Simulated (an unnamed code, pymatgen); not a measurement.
# Powder patterns of NaCuS2 with pymatgen

Aim: the powder lines of NaCuS2, from the structure by a short script. A made-up structure: cell and coordinates come from a PBEsol relaxation of a made-up starting structure.

Library: pymatgen 2026.9.24; kinematic powder X-ray diffraction, neutral independent atoms without anomalous dispersion, Lorentz-polarisation factor of an unpolarised beam without monochromator. For the neutron runs: kinematic powder neutron diffraction, constant wavelength, bound coherent scattering lengths of natural elements, Lorentz factor 1/(sin² θ cos θ), nuclear scattering alone.

## Run 1: X-rays of λ = 0.4959 Å

File sample.cif:

```cif
data_sample
_cell_length_a 3.48017
_cell_length_b 3.48017
_cell_length_c 19.65224
_cell_angle_alpha 90.0000
_cell_angle_beta 90.0000
_cell_angle_gamma 120.0000
_space_group_name_H-M_alt 'R-3m'
_space_group_IT_number 166
loop_
_space_group_symop_operation_xyz
  'x,y,z'
  '-x,-y,-z'
  '-y,x-y,z'
  'y,-x+y,-z'
  '-x+y,-x,z'
  'x-y,x,-z'
  'y,x,-z'
  '-y,-x,z'
  'x-y,-y,-z'
  '-x+y,y,z'
  '-x,-x+y,-z'
  'x,x-y,z'
  'x+666667/1000000,y+333333/1000000,z+333333/1000000'
  '-x+666667/1000000,-y+333333/1000000,-z+333333/1000000'
  '-y+666667/1000000,x-y+333333/1000000,z+333333/1000000'
  'y+666667/1000000,-x+y+333333/1000000,-z+333333/1000000'
  '-x+y+666667/1000000,-x+333333/1000000,z+333333/1000000'
  'x-y+666667/1000000,x+333333/1000000,-z+333333/1000000'
  'y+666667/1000000,x+333333/1000000,-z+333333/1000000'
  '-y+666667/1000000,-x+333333/1000000,z+333333/1000000'
  'x-y+666667/1000000,-y+333333/1000000,-z+333333/1000000'
  '-x+y+666667/1000000,y+333333/1000000,z+333333/1000000'
  '-x+666667/1000000,-x+y+333333/1000000,-z+333333/1000000'
  'x+666667/1000000,x-y+333333/1000000,z+333333/1000000'
  'x+333333/1000000,y+666667/1000000,z+666667/1000000'
  '-x+333333/1000000,-y+666667/1000000,-z+666667/1000000'
  '-y+333333/1000000,x-y+666667/1000000,z+666667/1000000'
  'y+333333/1000000,-x+y+666667/1000000,-z+666667/1000000'
  '-x+y+333333/1000000,-x+666667/1000000,z+666667/1000000'
  'x-y+333333/1000000,x+666667/1000000,-z+666667/1000000'
  'y+333333/1000000,x+666667/1000000,-z+666667/1000000'
  '-y+333333/1000000,-x+666667/1000000,z+666667/1000000'
  'x-y+333333/1000000,-y+666667/1000000,-z+666667/1000000'
  '-x+y+333333/1000000,y+666667/1000000,z+666667/1000000'
  '-x+333333/1000000,-x+y+666667/1000000,-z+666667/1000000'
  'x+333333/1000000,x-y+666667/1000000,z+666667/1000000'
loop_
_atom_site_label
_atom_site_type_symbol
_atom_site_fract_x
_atom_site_fract_y
_atom_site_fract_z
_atom_site_occupancy
  Cu1 Cu 0.000000 0.000000 0.000000 1
  S1 S 0.333333 0.666667 0.93579 1
  Na1 Na 0.666667 0.333333 0.833333 1
```

run.py:

```python
from pymatgen.analysis.diffraction.xrd import XRDCalculator
from pymatgen.io.cif import CifParser

s = CifParser("sample.cif", occupancy_tolerance=1.01).parse_structures(primitive=False)[0]
print(s.composition.formula, "|", len(s), "sites | density %.3f g/cm^3" % s.density)
calc = XRDCalculator(wavelength=0.4959, debye_waller_factors={"Cu": 0.59, "S": 0.56, "Na": 0.63})
pat = calc.get_pattern(s, two_theta_range=(0, 25))
print("2theta      d       I   hkl x multiplicity")
for tt, d, i, hkls in zip(pat.x, pat.d_hkls, pat.y, pat.hkls):
    if i >= 1:
        print("%7.3f %7.4f %7.2f  " % (tt, d, i) + " ".join("(" + " ".join(map(str, h["hkl"])) + ")x%d" % h["multiplicity"] for h in hkls))
```

```console
$ python run.py
```

```text
Na3 Cu3 S6 | 12 sites | density 3.641 g/cm^3
2theta      d       I   hkl x multiplicity
  4.338  6.5507   66.36  (0 0 0 3)x2
  8.683  3.2754    4.89  (0 0 0 6)x2
  9.549  2.9791    8.59  (1 0 -1 1)x12
  9.873  2.8814    4.84  (1 0 -1 2)x12
 11.077  2.5690  100.00  (1 0 -1 4)x12
 13.865  2.0543   19.53  (1 0 -1 7)x12
 14.964  1.9042   30.38  (1 0 -1 8)x12
 16.384  1.7401   33.12  (2 -1 -1 0)x6
 16.957  1.6818   11.01  (2 -1 -1 3)x12
 17.326  1.6462    5.57  (1 0 -1 10)x12
 17.416  1.6377    3.78  (0 0 0 12)x2
 18.569  1.5368   10.15  (1 0 -1 11)x12
 18.571  1.5367    3.65  (2 -1 -1 6)x12
 18.997  1.5025    1.17  (2 0 -2 1)x12
 19.820  1.4407   15.77  (2 0 -2 4)x12
 21.525  1.3278    4.63  (2 0 -2 7)x12
 21.818  1.3101    1.97  (0 0 0 15)x2
 22.259  1.2845    7.72  (2 0 -2 8)x12
 22.473  1.2725    4.38  (1 0 -1 14)x12
 23.933  1.1958    1.58  (2 0 -2 10)x12
 24.000  1.1926    6.88  (2 -1 -1 12)x12
 24.861  1.1519    3.74  (2 0 -2 11)x12
```

Run time: 0.93 s on 4 threads of Arm Neoverse V2 (shared host), peak memory 0.18 GiB.

22 lines are printed; the strongest is 104 at 11.08° (d = 2.569 Å).

## Run 2: neutrons of λ = 1.622 Å

run.py:

```python
from pymatgen.analysis.diffraction.neutron import NDCalculator
from pymatgen.core import Lattice, Structure

s = Structure.from_spacegroup(
    "R-3m", Lattice.hexagonal(3.48017, 19.65224),
    ["Cu", "S", "Na"],
    [[0, 0, 0],
     [1/3, 2/3, 0.93579],
     [2/3, 1/3, 0.83333]], tol=1e-3)
print(s.composition.formula, "|", len(s), "sites | density %.3f g/cm^3" % s.density)
calc = NDCalculator(wavelength=1.622)
pat = calc.get_pattern(s, two_theta_range=(10, 110))
print("two_theta,d_spacing,intensity,reflections")
for tt, d, i, hkls in zip(pat.x, pat.d_hkls, pat.y, pat.hkls):
    if i < 1:
        continue
    print(f"{tt:.3f},{d:.4f},{i:.2f}," + " ".join("(" + " ".join(map(str, h["hkl"])) + ")x%d" % h["multiplicity"] for h in hkls))
```

```console
$ python run.py
```

```text
Na3 Cu3 S6 | 12 sites | density 3.641 g/cm^3
two_theta,d_spacing,intensity,reflections
14.223,6.5507,28.65,(0 0 0 3)x2
28.672,3.2754,9.87,(0 0 0 6)x2
31.594,2.9791,5.72,(1 0 -1 1)x12
32.695,2.8814,15.66,(1 0 -1 2)x12
36.804,2.5690,100.00,(1 0 -1 4)x12
46.505,2.0543,17.05,(1 0 -1 7)x12
50.417,1.9042,45.73,(1 0 -1 8)x12
55.559,1.7401,53.15,(2 -1 -1 0)x6
57.663,1.6818,12.83,(2 -1 -1 3)x12
59.030,1.6462,14.38,(1 0 -1 10)x12
59.367,1.6377,8.03,(0 0 0 12)x2
63.701,1.5368,13.72,(1 0 -1 11)x12
63.708,1.5367,14.86,(2 -1 -1 6)x12
65.333,1.5025,1.66,(2 0 -2 1)x12
65.976,1.4895,4.79,(2 0 -2 2)x12
68.516,1.4407,36.10,(2 0 -2 4)x12
75.295,1.3278,8.27,(2 0 -2 7)x12
76.488,1.3101,3.61,(0 0 0 15)x2
78.302,1.2845,24.28,(2 0 -2 8)x12
79.187,1.2725,16.13,(1 0 -1 14)x12
85.403,1.1958,8.99,(2 0 -2 10)x12
85.694,1.1926,30.27,(2 -1 -1 12)x12
89.506,1.1519,9.22,(2 0 -2 11)x12
90.960,1.1374,8.69,(1 0 -1 16)x12
90.980,1.1372,2.29,(3 -1 -2 1)x24
91.565,1.1316,6.65,(3 -1 -2 2)x24
93.910,1.1097,51.88,(3 -1 -2 4)x24
95.944,1.0918,6.70,(0 0 0 18)x2
100.404,1.0556,12.92,(3 -1 -2 7)x24
101.584,1.0466,17.19,(2 -1 -1 15)x12
103.396,1.0334,39.32,(3 -1 -2 8)x24
104.290,1.0271,13.20,(2 0 -2 14)x12
107.657,1.0046,26.56,(3 0 -3 0)x6
109.510,0.9930,6.79,(3 0 -3 3)x12
```

It took 0.95 s on 4 threads of Arm Neoverse V2 (shared host), peak memory 0.18 GiB.

34 lines are printed; the strongest is 104 at 36.80° (d = 2.569 Å).

**Reading.** The cell of run 1 is trigonal, R-3m. All indices obey -h+k+l=3n, so the lattice is rhombohedrally centred (R). The space group sets no further condition on zones or rows. Absences alone leave R3, R-3, R32, R3m and R-3m; intensities must choose among them. pymatgen writes hexagonal indices with four numbers and prints one member of each family of equal d, which need not be the member that the centring allows; its multiplicities count absent members too.

[Logs are printed without paths, hosts, clocks, repeated set-up lines and the standing remarks that a program may print on its own settings, such as how far it seeks lower states.]

[A formula made up here can match a known compound.]
